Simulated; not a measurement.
# 1T-CaI2 bilayer (AB) in a perpendicular field

Wanted: the out-of-plane response of the 1T-CaI2 bilayer (AB). A positive field points along +c.

Method: plane-wave DFT, LDA, built-in PAW.

## 1. The structure

The cell holds 6 atoms: 4 I and 2 Ca. Its edges and angles: a = 4.550 Å, b = 4.550 Å, c = 50.447 Å, α = 90.0°, β = 90.0°, γ = 120.0°. Regions: layer 1: 1T-CaI2, 3 atoms (2 I and 1 Ca); layer 2: 1T-CaI2, 3 atoms (2 I and 1 Ca). Vacuum lies along c.

## 2. Relaxation

The starting cell is a guess, so the in-plane lattice and the atoms are relaxed first, with the slab cut off from its images along the normal.

Contents of input.yaml:

```yaml
crystal:
  lattice:
    - [4.55, 0.0, 0.0]
    - [-2.275, 3.9404155872, 0.0]
    - [0.0, 0.0, 50.4471893618]
  atoms:
    - { symbol: I, position: [0.6666666667, 0.3333333333, 0.4033921465] }
    - { symbol: Ca, position: [0.0, 0.0, 0.4353423376] }
    - { symbol: I, position: [0.3333333333, 0.6666666667, 0.4672925287] }
    - { symbol: I, position: [0.0, 0.0, 0.5327074713] }
    - { symbol: Ca, position: [0.3333333333, 0.6666666667, 0.5646576624] }
    - { symbol: I, position: [0.6666666667, 0.3333333333, 0.5966078535] }
  periodic: [true, true, false]
kpoints:
  mp_grid: { grid: [12, 12, 1] }
hamiltonian:
  xc: lda
scf:
  occupations: { method: fermi_dirac, width: 0.05 }
  convergence: { dr2_threshold: 1.0e-09 }
relax:
  f_tol: 0.004
  max_steps: 90
  cell: {}
output:
  write_potential: true
  write_density: true
  volumetric_format: npy
```

Command:

```bash
$ dft run input.yaml --threads 4 --pin off --max-ram 6144MiB --backend cpu --events-out ev --progress --plain --runs-dir out
```

Numbers of over 12 decimals in the logs are rounded to 6 here.

The log of the run:

```text
Warning: relax.cell: scf.convergence.dr2_threshold = 1e-9 eV is looser than the 1.53865293281e-10 eV advised for a relaxation that steers and ends on the stress (1e-10 eV for each atom of the cell: 6, times the square of relax.cell.stress_2d_tol = 0.05 N/m over 19.7 Å (the atoms' height at the walk's start and 5 Å past either face), 2.532e-2 GPa, over a crystal's default 0.05). What an SCF threshold leaves in a stress goes as its square root, and in the free energy as the threshold itself, and one threshold admits the most on a small cell: [figures from the program's tests cut] Set scf.convergence.dr2_threshold to 1.53865293281e-10 eV or tighter. [rest of the remark cut]
Engine: dft, aarch64-unknown-linux-gnu
Pseudopotentials: kind: paw
Pseudopotential: I, paw, valence charge 17, recommended cutoff 420 eV (normal), I.paw
Pseudopotential: Ca, paw, valence charge 10, recommended cutoff 420 eV (normal), Ca.paw
Functional definition: SPW92
  exchange = slater_x
  correlation = pw_c
Crystal: 6 atoms, lattice volume = 904.462 Å³
Basis set: ecut = 420 eV, 17791 PW (Γ)
Bands: 53, of which v1, the nominal top of the filled ones, is band 44 counted from 1 (43 counted from 0)
Symmetry: 12 space group operations
Space group: P-3m1 (ITA 164), of the structure as read, at distance tolerance 9.7e-5 Å
k-points: 19 of 144
Non-local potential: I, projectors of the file, l = 0: 2, l = 1: 2, l = 2: 2, l = 3: 2
Non-local potential: Ca, projectors of the file, l = 0: 3, l = 1: 2, l = 2: 2
PAW form: soft (Blöchl's): semilocal exchange-correlation on the pseudo side does not see the compensation charge
PAW frozen core: I, regenerated for the run's functional, and the local potential with it (the file was generated under x = pbe(κ = 0.804, μ = 0.219515), c = pbe(β = 0.066725))
PAW frozen core: Ca, regenerated for the run's functional, and the local potential with it (the file was generated under x = pbe(κ = 0.804, μ = 0.219515), c = pbe(β = 0.066725))
PAW one-centre angular grid: I, 590 points (default); XC on 64 Gauss nodes
PAW one-centre angular grid: Ca, 110 points (default); XC on 64 Gauss nodes
Initial density: superposition of atomic densities (neutral atoms: chi_scale 0, normalization atom), corrected by the library's trained network
Initial wavefunctions: pseudopotential atomic-orbital guess
Functional: x = slater, c = lda
SCF iter   1: F=—  HF=-32978.305578 eV  |F-HF|=—  |Δ(HF+E_count)|=         —  Δρ=2.12e-3  dr2=2.50e-2  ethr=1.77e-3  ⟨swp⟩=24.8  Hψ=8402  notcnv=0
preconditioner: auto → Resta (q_TF=auto, 1.850 Å⁻¹)  ε∞=1.7  [insulator: Δε(μ)=3.479 eV  Ē_g=8.658 eV  σ=0.050 eV  W_gap=1.00  n_scr=118 (ndim 8)  ℏωp=7.0 eV  f_vac=0.734  D(μ)=0.00/eV (n_scr^D=0)  ε∞_Penn≈1.7  vacuum switching on, ρ_ref=5.4e-3 e/Å³]
SCF iter   2: F=—  HF=-32978.303294 eV  |F-HF|=—  |Δ(HF+E_count)|=   2.28e-3  Δρ=1.11e-3  dr2=5.60e-3  ethr=2.84e-5  ⟨swp⟩=3.7  Hψ=2083  notcnv=0  defer=61
SCF iter   3: F=—  HF=-32978.303499 eV  |F-HF|=—  |Δ(HF+E_count)|=   2.04e-4  Δρ=3.74e-4  dr2=2.15e-3  ethr=6.37e-6  ⟨swp⟩=3.2  Hψ=2043  notcnv=0  defer=61
SCF iter   4: F=—  HF=-32978.303237 eV  |F-HF|=—  |Δ(HF+E_count)|=   2.61e-4  Δρ=6.82e-5  dr2=8.18e-5  ethr=2.45e-6  ⟨swp⟩=2.5  Hψ=1184  notcnv=0  defer=61
SCF iter   5: F=—  HF=-32978.303226 eV  |F-HF|=—  |Δ(HF+E_count)|=   1.14e-5  Δρ=1.89e-5  dr2=8.29e-6  ethr=9.30e-8  ⟨swp⟩=3.2  Hψ=1706  notcnv=0  defer=61
SCF iter   6: F=—  HF=-32978.303224 eV  |F-HF|=—  |Δ(HF+E_count)|=   2.15e-6  Δρ=5.83e-6  dr2=2.95e-7  ethr=9.42e-9  ⟨swp⟩=3.1  Hψ=1487  notcnv=0  defer=61
SCF iter   7: F=—  HF=-32978.303383 eV  |F-HF|=—  |Δ(HF+E_count)|=   1.60e-4  Δρ=1.81e-6  dr2=2.36e-8  ethr=3.35e-10  ⟨swp⟩=3.5  Hψ=2256  notcnv=0  defer=61
SCF iter   8: F=-32978.303383 eV  HF=-32978.303383 eV  |F-HF|=4.80e-10  |Δ(HF+E_count)|=   2.18e-8  Δρ=3.26e-7  dr2=9.97e-10  ethr=1.14e-12  ⟨swp⟩=9.6  Hψ=7395  notcnv=0
SCF 1 converged in 8 iterations: F = -32978.303383 eV  dr2 = 9.97e-10
  greatest PAW one-centre occupation: 1.000 electrons in one spin orbital (limit 2), on the I atom at site 3 (counted from 0), in its partial waves of l = 2
relax step   1: F+E_penalty+E_count = -32978.30338350 eV  Δ(F+E_penalty+E_count) = +0.000e0 eV  max|allowed force component| = 1.504e-1 eV/Å  Δτ_max = 0.0000 Å  P = -1.264 N/m  Ω = 904.462 Å³  fix = [c, alpha, beta]  reactions: c -0.000 N/m  (8 SCF iters, accepted)
Crystal: 6 atoms, lattice volume = 872.058 Å³
Basis set: ecut = 420 eV, 17107 PW (Γ)
Initial density: handed on by an earlier stage of this run
Initial wavefunctions: those handed on with the density
iter 1 solved again at ethr=2.98e-5 eV; its pass at ethr=3.10e-3 eV (dr2=2.62e-2 eV) is discarded
SCF iter   1: F=—  HF=-32978.347986 eV  |F-HF|=—  |Δ(HF+E_count)|=         —  Δρ=1.77e-3  dr2=2.18e-2  ethr=2.98e-5  ⟨swp⟩=3.8  Hψ=7037  notcnv=0  defer=1
preconditioner: auto → Resta (q_TF=auto, 1.862 Å⁻¹)  ε∞=1.7  [insulator: Δε(μ)=3.333 eV  Ē_g=8.712 eV  σ=0.050 eV  W_gap=1.00  n_scr=118 (ndim 8)  ℏωp=7.1 eV  f_vac=0.732  D(μ)=0.00/eV (n_scr^D=0)  ε∞_Penn≈1.7  vacuum switching on, ρ_ref=5.5e-3 e/Å³]
SCF iter   2: F=—  HF=-32978.344259 eV  |F-HF|=—  |Δ(HF+E_count)|=   3.73e-3  Δρ=8.58e-4  dr2=3.97e-3  ethr=2.48e-5  ⟨swp⟩=3.2  Hψ=1463  notcnv=0
SCF iter   3: F=—  HF=-32978.344089 eV  |F-HF|=—  |Δ(HF+E_count)|=   1.69e-4  Δρ=3.06e-4  dr2=1.22e-3  ethr=4.51e-6  ⟨swp⟩=2.9  Hψ=2017  notcnv=0  defer=1
SCF iter   4: F=—  HF=-32978.343953 eV  |F-HF|=—  |Δ(HF+E_count)|=   1.36e-4  Δρ=6.50e-5  dr2=7.96e-5  ethr=1.39e-6  ⟨swp⟩=2.9  Hψ=1432  notcnv=0  defer=1
SCF iter   5: F=—  HF=-32978.343952 eV  |F-HF|=—  |Δ(HF+E_count)|=   7.26e-7  Δρ=2.92e-5  dr2=1.80e-5  ethr=9.04e-8  ⟨swp⟩=3.5  Hψ=1899  notcnv=0  defer=1
SCF iter   6: F=—  HF=-32978.343954 eV  |F-HF|=—  |Δ(HF+E_count)|=   1.11e-6  Δρ=1.20e-5  dr2=1.19e-6  ethr=2.05e-8  ⟨swp⟩=2.4  Hψ=1246  notcnv=0  defer=1
SCF iter   7: F=—  HF=-32978.344115 eV  |F-HF|=—  |Δ(HF+E_count)|=   1.62e-4  Δρ=2.65e-6  dr2=4.77e-8  ethr=1.35e-9  ⟨swp⟩=3.4  Hψ=1873  notcnv=0  defer=1
SCF iter   8: F=—  HF=-32978.344115 eV  |F-HF|=—  |Δ(HF+E_count)|=   1.92e-8  Δρ=5.73e-7  dr2=2.24e-9  ethr=5.42e-11  ⟨swp⟩=2.8  Hψ=1899  notcnv=0  defer=1
SCF iter   9: F=-32978.344115 eV  HF=-32978.344115 eV  |F-HF|=5.82e-11  |Δ(HF+E_count)|=   2.36e-9  Δρ=1.50e-7  dr2=1.84e-10  ethr=1.14e-12  ⟨swp⟩=11.2  Hψ=6415  notcnv=0
SCF 2 converged in 9 iterations: F = -32978.344115 eV  dr2 = 1.84e-10
[...]
SCF iter   5: F=—  HF=-32978.391190 eV  |F-HF|=—  |Δ(HF+E_count)|=   1.00e-5  Δρ=4.29e-5  dr2=1.50e-5  ethr=9.97e-8  ⟨swp⟩=3.6  Hψ=2261  notcnv=0
SCF iter   6: F=—  HF=-32978.391187 eV  |F-HF|=—  |Δ(HF+E_count)|=   2.87e-6  Δρ=1.60e-5  dr2=1.58e-6  ethr=1.70e-8  ⟨swp⟩=2.3  Hψ=1319  notcnv=0
SCF iter   7: F=—  HF=-32978.391349 eV  |F-HF|=—  |Δ(HF+E_count)|=   1.61e-4  Δρ=2.30e-6  dr2=6.28e-8  ethr=1.79e-9  ⟨swp⟩=2.6  Hψ=1731  notcnv=0
SCF iter   8: F=—  HF=-32978.391349 eV  |F-HF|=—  |Δ(HF+E_count)|=   2.40e-8  Δρ=4.01e-7  dr2=1.36e-9  ethr=7.14e-11  ⟨swp⟩=3.0  Hψ=1458  notcnv=0
SCF iter   9: F=-32978.391349 eV  HF=-32978.391349 eV  |F-HF|=8.73e-11  |Δ(HF+E_count)|=   2.39e-9  Δρ=1.19e-7  dr2=1.20e-10  ethr=1.14e-12  ⟨swp⟩=10.6  Hψ=6399  notcnv=0
SCF 3 converged in 9 iterations: F = -32978.391349 eV  dr2 = 1.20e-10
relax step   3: F+E_penalty+E_count = -32978.39134859 eV  Δ(F+E_penalty+E_count) = -4.723e-2 eV  max|allowed force component| = 8.172e-2 eV/Å  Δτ_max = 0.1617 Å  P = -1.071 N/m  Ω = 856.997 Å³  energy of the carried Pulay correction = +1.736e-3 eV  fix = [c, alpha, beta]  reactions: c -0.000 N/m  (9 SCF iters, accepted)
[...]
relax step   4: F+E_penalty+E_count = -32978.40874180 eV  Δ(F+E_penalty+E_count) = -1.739e-2 eV  max|allowed force component| = 2.009e-2 eV/Å  Δτ_max = 0.0399 Å  P = -0.207 N/m  Ω = 837.015 Å³  energy of the carried Pulay correction = +2.496e-3 eV  fix = [c, alpha, beta]  reactions: c -0.000 N/m  (8 SCF iters, accepted)
[...]
relax step   5: F+E_penalty+E_count = -32978.41074191 eV  Δ(F+E_penalty+E_count) = -2.000e-3 eV  max|allowed force component| = 2.816e-2 eV/Å  Δτ_max = 0.0779 Å  P = +0.001 N/m  Ω = 822.762 Å³  energy of the carried Pulay correction = +3.048e-3 eV  fix = [c, alpha, beta]  reactions: c +0.000 N/m  (8 SCF iters, accepted)
[...]
relax step   6: F+E_penalty+E_count = -32978.41128560 eV  Δ(F+E_penalty+E_count) = -5.437e-4 eV  max|allowed force component| = 2.018e-3 eV/Å  Δτ_max = 0.0214 Å  P = +0.013 N/m  Ω = 825.867 Å³  energy of the carried Pulay correction = +2.927e-3 eV  fix = [c, alpha, beta]  reactions: c +0.000 N/m  (7 SCF iters, accepted)
[...]
relax step   7: F+E_penalty+E_count = -32978.41127626 eV  Δ(F+E_penalty+E_count) = +9.334e-6 eV  max|allowed force component| = 7.170e-4 eV/Å  Δτ_max = 0.0065 Å  P = -0.006 N/m  Ω = 826.857 Å³  energy of the carried Pulay correction = +2.889e-3 eV  fix = [c, alpha, beta]  reactions: c -0.000 N/m  (6 SCF iters, accepted)
Initial wavefunctions: pseudopotential atomic-orbital guess (no wavefunctions were taken with the density)
iter 1 solved again at ethr=1.06e-7 eV; its pass at ethr=3.10e-3 eV (dr2=9.30e-5 eV) is discarded
SCF iter   1: F=—  HF=-32978.408335 eV  |F-HF|=—  |Δ(HF+E_count)|=         —  Δρ=3.99e-5  dr2=2.03e-6  ethr=1.06e-7  ⟨swp⟩=7.3  Hψ=12389  notcnv=0
SCF iter   2: F=—  HF=-32978.408507 eV  |F-HF|=—  |Δ(HF+E_count)|=   1.72e-4  Δρ=1.88e-5  dr2=4.54e-7  ethr=2.30e-9  ⟨swp⟩=2.5  Hψ=1871  notcnv=0
SCF iter   3: F=—  HF=-32978.408507 eV  |F-HF|=—  |Δ(HF+E_count)|=   1.11e-7  Δρ=2.82e-6  dr2=3.29e-8  ethr=5.16e-10  ⟨swp⟩=3.2  Hψ=2168  notcnv=0
SCF iter   4: F=—  HF=-32978.408507 eV  |F-HF|=—  |Δ(HF+E_count)|=  5.82e-10  Δρ=7.78e-7  dr2=6.12e-9  ethr=3.74e-11  ⟨swp⟩=3.9  Hψ=2225  notcnv=0
SCF iter   5: F=-32978.408507 eV  HF=-32978.408507 eV  |F-HF|=6.55e-11  |Δ(HF+E_count)|=  9.09e-10  Δρ=2.16e-7  dr2=2.23e-10  ethr=1.14e-12  ⟨swp⟩=15.2  Hψ=7938  notcnv=0
SCF 8 converged in 5 iterations: F = -32978.408507 eV  dr2 = 2.23e-10
relax step   8: F+E_penalty+E_count = -32978.40850741 eV  Δ(F+E_penalty+E_count) = +2.769e-3 eV  max|allowed force component| = 7.673e-4 eV/Å  Δτ_max = 0.0000 Å  P = -0.012 N/m  Ω = 826.857 Å³  fix = [c, alpha, beta]  reactions: c -0.000 N/m  stress off target by 1.19e-2 N/m on what of the cell is left free  SCF on the basis re-selected at this cell (its energy is not comparable with the rows above)  (5 SCF iters)
basis re-selected at this cell: Δ(F+E_penalty+E_count) = +2.769e-3 eV, ΔP = -0.006 N/m vs the last step (what re-selecting the basis moved, of the pressure what is left beyond the Pulay correction that the steps carried, after the strain that the cell walked since its last selection, with what the two solves' SCF thresholds leave and, on support functions, any second-order correction that the steps lacked; it is no measure of the basis error at this ecutwfc). The dense FFT grid was sized anew with the basis: this SCF ran on 30×30×360 points, the steps before it on 32×32×360, so part of this shift can come from that change (see relax.cell in the input reference). [rest of the remark cut]
WARN: The output density's exchange-correlation potential varies sharply where the density is thin. Do not read a vacuum level from v_tot or v_xc, or from such a field of the output density. On a cell that repeats whose density bears no net charge and no dipole along the vacuum's axis use v_es (v_loc + v_h of the components); under efield.dipole_correction with no amplitude use v_es + v_field, which holds any externa [...]
SCF converged after 5 iterations
Free energy (F): -32978.408507 eV
Harris-Foulkes:  -32978.408507 eV  (|F-HF|=6.55e-11)
Internal energy: -32978.408507 eV  (E = F + TS)
E sigma→0 (E₀):  -32978.408507 eV
Fermi energy:    -4.992785 eV
--- Per-component energies (eV) ---
  E_band       = -2842.544694
  E_kinetic    = 1316.806285
  E_local      = -363189.514120  (includes V_loc(G=0)·N_el)
  E_nonlocal   = -207.211053
  E_hartree    = 180954.275988
  E_xc         = -781.446099
  E_vxc        = -857.068693  (∫ρ·V_xc dr)
  E_paw        = -20274.310967  (= ΣΔE_a)
  E_vpaw       = -1814.108916  (= ΣTr[D̂ρ^β])
  E_aug_tail   = 0.000207  (compensation charges beyond the density's cutoff)
  E_ewald      = 169199.300060
  E_core_change = 3.691192  (= ΣΔE_core)
  E_smearing   = -0.000000  (= −TS)
  E_closure    = 0.000000  (closes the sum)
  Σ components = -32978.408507   (vs F -32978.408507, Δ=0.00e0)
--- Forces (eV/Å), atoms counted from 1 ---
  atom   1  I      0.00000000     0.00000000     0.00038113
  atom   2  Ca     0.00000000    -0.00000000     0.00024259
  atom   3  I     -0.00000000    -0.00000000     0.00076728
  atom   4  I      0.00000000     0.00000000    -0.00076728
  atom   5  Ca     0.00000000     0.00000000    -0.00024259
  atom   6  I      0.00000000    -0.00000000    -0.00038113
  max |Σ_I F_I| component: 1.16e-18 eV/Å
--- 2D stress c σ (N/m, compression-positive) ---
       -0.011851       0.000000      -0.000000
       -0.000000      -0.011851      -0.000000
       -0.000000      -0.000000      -0.000000
  P = ½ c Tr σ = -0.0119 N/m
--- Band table (eV; the first three rows and the last of 19) ---
  k-point 0: bands = [... 40 lower, -6.7984, -6.7984, -6.7010, -6.7010, -2.4291, -2.2934, -2.2651, -2.2651, ... 5 higher]
  k-point 1: bands = [... 40 lower, -6.9211, -6.8589, -6.7597, -6.7522, -2.4010, -2.3591, -2.2142, -2.1822, ... 5 higher]
  k-point 2: bands = [... 40 lower, -7.1505, -7.0110, -6.8867, -6.8169, -2.6093, -2.5436, -1.9725, -1.9644, ... 5 higher]
  k-point 18: bands = [... 40 lower, -7.6824, -7.6004, -7.4905, -7.4905, -1.9683, -1.9683, -1.8410, -1.6964, ... 5 higher]
  ° read free of the cell's end (the report's vacuum.weakly_bound_levels)
--- Relaxed structure (7 steps of the walk, 7 accepted, 1 SCFs on fresh bases) ---
  F+E_penalty+E_count = -32978.40850741 eV   max|allowed force component| = 7.673e-4 eV/Å   (the final SCF, on the basis selected at the relaxed cell)
  cell:  # Å, volume = 826.8573 Å³
    - [4.350423, 0.0, 0]
    - [-2.175211, 3.767577, 0]
    - [0, 0, 50.4471893618]
  atoms:
    - { symbol: I, position: [0.666667, 0.333333, 0.397762] }
    - { symbol: Ca, position: [-2.3637271558669655e-18, 0, 0.432462] }
    - { symbol: I, position: [0.333333, 0.666667, 0.467235] }
    - { symbol: I, position: [0, 0, 0.532765] }
    - { symbol: Ca, position: [0.333333, 0.666667, 0.567538] }
    - { symbol: I, position: [0.666667, 0.333333, 0.602238] }
```

It took 2.1 min on 4 threads of Arm Neoverse V1, shared host; peak memory 1.7 GiB; 8.3 min of CPU time.

Relaxation path:

```tsv
step	energy less that of the first step (eV)	largest force component (eV/Å)	volume (Å³)
1	0.0000	0.1504	904.46
2	-0.0407	0.2645	872.06
3	-0.0880	0.0817	857.00
4	-0.1054	0.0201	837.01
5	-0.1074	0.0282	822.76
6	-0.1079	0.0020	825.87
7	-0.1079	0.0007	826.86
8*	-0.1051	0.0008	826.86
```

Relaxation steps marked * repeat the geometry before them on a plane-wave basis chosen anew for their cell, so energy and pressure can jump there.

Forces are held to the 12 operations that the run works with; a distortion that breaks them can't arise in this run.

```tsv
cell as run	before	after	change
a (Å)	4.550	4.350	-4.4 %
b (Å)	4.550	4.350	-4.4 %
```

The atoms that moved most (Å, along periodic axes as changes of fractional coordinates times the final cell, across vacuum about the mean position):

```tsv
atom	dx	dy	dz	length
I1	0.000	0.000	-0.284	0.284
I6	0.000	0.000	0.284	0.284
Ca5	0.000	0.000	0.145	0.145
Ca2	0.000	0.000	-0.145	0.145
```

The relaxed structure:

```xyz
6
Lattice="4.3504 0.0000 0.0000 -2.1752 3.7676 0.0000 0.0000 0.0000 50.4472" Properties=species:S:1:pos:R:3
I     2.1752    1.2559   20.0660
Ca    0.0000    0.0000   21.8165
I     0.0000    2.5117   23.5707
I     0.0000    0.0000   26.8765
Ca    0.0000    2.5117   28.6307
I     2.1752    1.2559   30.3812
```

This step gave:

```
gap on the k-mesh : 3.395 eV
```

The lattice constant a goes from 4.550 to 4.350 Å.

(Continued in part 2 of 4.)

[Logs are printed without paths, hosts, clocks, repeated set-up lines and the standing remarks that a program may print on its own settings, such as how far it seeks lower states.]

[Hosts, paths, dates, database ids (printed as entryN), source tags and the programs' standing remarks are cut or masked in the printed files.]

[Maps of the electrostatic potential energy from the program leave out the sawtooth potential of an applied field or a dipole correction, so their vacuum need not be flat; planar profiles and work functions include it.]
